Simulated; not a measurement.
# AgF (model cell, started as layered BN type): phonon inputs changed

Which inputs matter for the phonons of AgF (model cell, started as layered BN type), and which break the run?

Method: DFT PBEsol, scalar-relativistic, plane waves, PAW.

Report form: the programs' logs are mostly left out.

The structure was built from a prototype and need not be the compound's stable phase.

## 1. The starting structure

The structure is hexagonal, space group P6_3/mmc (No. 194). Conventional cell: a = 4.102 Å, b = 4.102 Å, c = 4.822 Å, α = 90.00°, β = 90.00°, γ = 120.00°. Ag has 5 F at 2.37 to 2.41 Å nearest. Nearest to F lie 5 Ag at 2.37 to 2.41 Å. Farther neighbours and most contacts between anions are not listed.

## 2. Linear response at the zone centre

The cell comes from relaxations at this level that are not shown. The zone centre comes first: it holds the modes that light can see, as far as symmetry allows. No field response is asked, since the mesh shows no gap.

Input file input.yaml:

```yaml
crystal:
  lattice:
    - [4.1018079834, -2.9963e-06, 0.0]
    - [-2.0509013968, 3.5522714132, 0.0]
    - [0.0, 0.0, 4.8216818981]
  atoms:
    - { symbol: Ag, position: [0.3333333333, 0.6666666667, 0.25] }
    - { symbol: Ag, position: [0.6666666667, 0.3333333333, 0.75] }
    - { symbol: F, position: [0.6666666667, 0.3333333333, 0.25] }
    - { symbol: F, position: [0.3333333333, 0.6666666667, 0.75] }
kpoints:
  mp_grid: { grid: [12, 12, 8] }
hamiltonian:
  xc: pbesol
scf:
  occupations: { method: methfessel_paxton, width: 0.15 }
output:
  eigenvalues: true
phonons:
  method: dfpt
```

Started as:

```bash
$ dft run input.yaml --threads 4 --pin off --max-ram 7168MiB --backend cpu --events-out ev --progress --plain --runs-dir out
```

Wall time 88 s (4 threads of Arm Neoverse V2, shared host); peak memory 1.9 GiB; 5.5 min of CPU time.

Numbers from this step:

```
volume per atom                                         : 17.56 Å³
gap on the k-mesh                                       : 0 eV
sum-rule residual before enforcement                    : 1.68e-5 eV/Å²
point group                                             : 6/mmm
highest optical mode at the zone centre (no LO-TO term) : 251.5 cm⁻¹
lowest optical zone-centre mode                         : -11.77 cm⁻¹
```

Patterns of degenerate modes are one choice out of their space. The modes at Γ (shares of kinetic energy by element, %) (negative means imaginary):

```tsv
mode	frequency (cm⁻¹)	symmetry	Ag %	F %
1	-11.8	B1g	84	16
2	0.0	acoustic	85	15
3	0.0	acoustic	85	15
4	0.0	acoustic	85	15
5	7.1	E2g	84	16
6	7.1	E2g	84	16
7	167.7	E1u	15	85
8	167.7	E1u	15	85
9	198.4	E2g	16	84
10	198.4	E2g	16	84
11	209.7	A2u	15	85
12	251.5	B1g	16	84
```

Displacements in mode 8 (167.7 cm⁻¹), the largest set to 1:
```
Ag1 -0.01 -0.18  0.00
Ag2 -0.01 -0.18  0.00
F3   0.07  1.00  0.00
F4   0.07  1.00  0.00
```

Displacements in mode 11 (209.7 cm⁻¹), the largest set to 1:
```
Ag1  0.00  0.00 -0.18
Ag2  0.00  0.00 -0.18
F3   0.00  0.00  1.00
F4   0.00  0.00  1.00
```

Before it was imposed, the acoustic sum rule was missed by 1.7e-5 eV/Å². Small misses are needed for a sound result but don't prove that mesh and cutoff are converged. The lowest optical mode is imaginary, 11.8i cm⁻¹, so the energy falls along it.

## 3. Response at finite wavevector

Stability and thermal properties need the whole zone. Linear response on a 2×2×2 q mesh gives force constants as far as a supercell of that size would.

Edit input.yaml of step 2 so:

```diff
@@ -20 +20,9 @@
   method: dfpt
+  qmesh: [2, 2, 2]
+  temperatures: { t_max: 1000, t_step: 50 }
+  qpath:
+    path:
+      - [[0.0, 0.0, 0.0], [0.5, 0.0, 0.0], [0.33333333, 0.33333333, 0.0], [0.0, 0.0, 0.0], [0.0, 0.0, 0.5], [0.5, 0.0, 0.5], [0.33333333, 0.33333333, 0.5], [0.0, 0.0, 0.5]]
+      - [[0.5, 0.0, 0.5], [0.5, 0.0, 0.0]]
+      - [[0.33333333, 0.33333333, 0.5], [0.33333333, 0.33333333, 0.0]]
+    npoints: 10
```

It took 6.1 min on 4 threads; peak memory 1.9 GiB.

This step gave:

```yaml
sum_rule_residual_before_enforcement: 2.74e-5 eV/Å²
lowest_frequency_on_the_path: -28.26 cm⁻¹
highest_frequency_on_the_path_or_at_a_solved_wavevector: 265.6 cm⁻¹
lowest_mode_on_the_q_mesh_acoustic_modes_at_gamma_apart: -26.27 cm⁻¹
```

Frequencies (cm⁻¹) solved at each irreducible wavevector; negative means imaginary. Frequencies by wavevector, by row:

```tsv
q in reciprocal lattice units	star	mode 1	mode 2	mode 3	mode 4	mode 10	mode 11	mode 12
0 0 0	1	-11.8	0	0	0	198.4	209.7	251.5
0 0 -0.5	1	-17.9	-17.9	-17.9	-17.9	180.7	228.3	228.3
0 -0.5 0	3	-26.3	-24.1	-19.1	-9.2	225.1	225.7	234.6
0 -0.5 -0.5	3	-23.7	-23.7	53.5	53.5	209.9	265.4	265.4
```

Symmetry leaves 4 wavevectors to solve. The lowest mode among them, the acoustic zeros apart, lies at q = (0, -0.5, 0) and is imaginary, 26.3i cm⁻¹, so the energy falls along it.

## 4. Test: looser force threshold

The change under test: looser force threshold. Small displacements give small forces, which a loose threshold can swamp. Against the base run the input also has finite displacements, to which this key belongs, in place of linear response, in the unit cell and a cap on SCF iterations.

input.yaml, the sections that differ from step 3:

```yaml
scf:
  occupations: { method: methfessel_paxton, width: 0.15 }
  max_iter: 90
phonons:
  method: fd
  supercell: [1, 1, 1]
  dr2_threshold: 0.0001
  amplitude: 0.002
# crystal, kpoints, hamiltonian, output: as in step 3
```

Elapsed: 30 s, on 4 threads; peak memory 0.98 GiB; 1.9 min of CPU time.

The run finished. A setting was moved off its sound value on purpose, so it serves as a test and not as the result.

The fault put into the input: a force threshold too loose for the displacement.

## 5. Test: first element's mass doubled

The change under test: first element's mass doubled. Force constants stay, and frequencies scale with the masses.

input.yaml, the sections that differ from step 4:

```yaml
scf:
  occupations: { method: methfessel_paxton, width: 0.15 }
phonons:
  method: dfpt
  qmesh: [2, 2, 2]
  temperatures: { t_max: 1000, t_step: 50 }
  qpath:
    path:
      - [[0.0, 0.0, 0.0], [0.5, 0.0, 0.0], [0.33333333, 0.33333333, 0.0], [0.0, 0.0, 0.0], [0.0, 0.0, 0.5], [0.5, 0.0, 0.5], [0.33333333, 0.33333333, 0.5], [0.0, 0.0, 0.5]]
      - [[0.5, 0.0, 0.5], [0.5, 0.0, 0.0]]
      - [[0.33333333, 0.33333333, 0.5], [0.33333333, 0.33333333, 0.0]]
    npoints: 10
  masses: [{ species: Ag, mass: 215.736 }]
# crystal, kpoints, hamiltonian, output: as in step 4
```

Wall time 2 min (4 threads); peak memory 1.9 GiB.

The run was cut off at the time limit after its SCF cycle had converged; no result of it is taken.

The program's message: “Warning: rende”

## 6. Test: coarser exchange-correlation grid

The change under test: coarser exchange-correlation grid. A coarse grid for exchange and correlation breaks translation symmetry slightly, which shows in the acoustic modes.

Edit input.yaml of step 5 so:

```diff
@@ -28,2 +28,3 @@
     npoints: 10
-  masses: [{ species: Ag, mass: 215.736 }]
+basis:
+  xc_grid: 1
```

Elapsed: 2 min, on 4 threads; peak memory 2 GiB.

The run was cut off at the time limit after its SCF cycle had converged; no result of it is taken.

The program's message: “Warning: rende”

## 7. Summary of results

* highest optical mode at the zone centre (no LO-TO term), base: 252 cm⁻¹
* lowest optical zone-centre mode, base: -11.8 cm⁻¹

With finite displacements and looser force threshold in place of linear response, the modes at Γ move by up to 96.1 cm⁻¹, and the result is not to be trusted. With first element's mass doubled the run was stopped at its time limit after 117 s, which says nothing on the setting. With coarser exchange-correlation grid the run was stopped at its time limit after 117 s, which says nothing on the setting. The base run itself has imaginary modes: it ran to its end, but the structure is not a minimum. The q mesh stands for a supercell only 8.2 Å across, so branches between the solved wavevectors are rough. With no gap, or one that is small against the smearing, the frequencies hang on the k mesh and the smearing, most of all near Kohn anomalies. A semilocal functional can close a gap that the real compound would have, so the metallic treatment may be an artefact of the level. The starting cell was built on a prototype and not taken from a measurement, so the phase need not exist. These are harmonic frequencies at zero temperature: anharmonic shifts, linewidths and thermal expansion are left out.

[Logs are printed without paths, hosts, clocks, repeated set-up lines and the standing remarks that a program may print on its own settings, such as how far it seeks lower states.]

[Hosts, paths, dates, database ids (printed as entryN), source tags and the programs' standing remarks are cut or masked in the printed files.]
